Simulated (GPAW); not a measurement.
Entries from a set of simulations; values are calculated unless marked as measured.

**Ballistic transport through a Li chain with a Ge atom bridging one bond, cheap and dear**

The cell holds 11 atoms: 10 Li and 1 Ge. Cell: a = 9.000 Å, b = 9.000 Å, c = 29.700 Å, α = 90.0°, β = 90.0°, γ = 90.0°. Regions: left lead, 5 atoms (5 Li); channel, 1 atom (1 Ge); right lead, 5 atoms (5 Li). Vacuum lies along a and b. The structure is stacked along c, and the current runs across the ab planes.

- method: GPAW LCAO, PAW setups; Landauer transmission from Green's functions with principal layers (ASE), zero bias (and 1 further level or step)
- program: GPAW 26.7.0
- settings of one run: DZP basis, PBE, grid spacing 0.2 Å, smearing width 0.1 eV, energies (-2, 2, 0.05) eV, broadening 0.0001 eV, 1×1×3 SCF mesh, 13 k-points along the leads, period 8.85 Å, temperature 500 K, bias (0.1, 0.2, 0.5, 1, 1.5, 2) V
- cost: 6 runs, 3.7 min in all on 1 thread of Arm Neoverse N1, shared host (the runs of this entry)
- notes: The geometry was built from estimated bond lengths and not relaxed, so the numbers describe this model structure. The currents use the zero-bias T(E) throughout, which holds only while the bias is small against the distance to the nearest feature.
- conductance: 0.747 G₀
- transmission at the Fermi level, mean of the spins: 0.756
- thermopower: -2.47 μV/K
- open channels of the lead there: 1

In the dzp basis the junction conducts 0.747 G₀ at 500 K, with T = 0.756 a spin at the Fermi level; the szp basis reaches that conductance within 10 %. The scatterer reflects about 24 % of the incoming channels at the Fermi level.

[Hosts, paths, dates, database ids (printed as entryN), source tags and the programs' standing remarks are cut or masked in the printed files.]
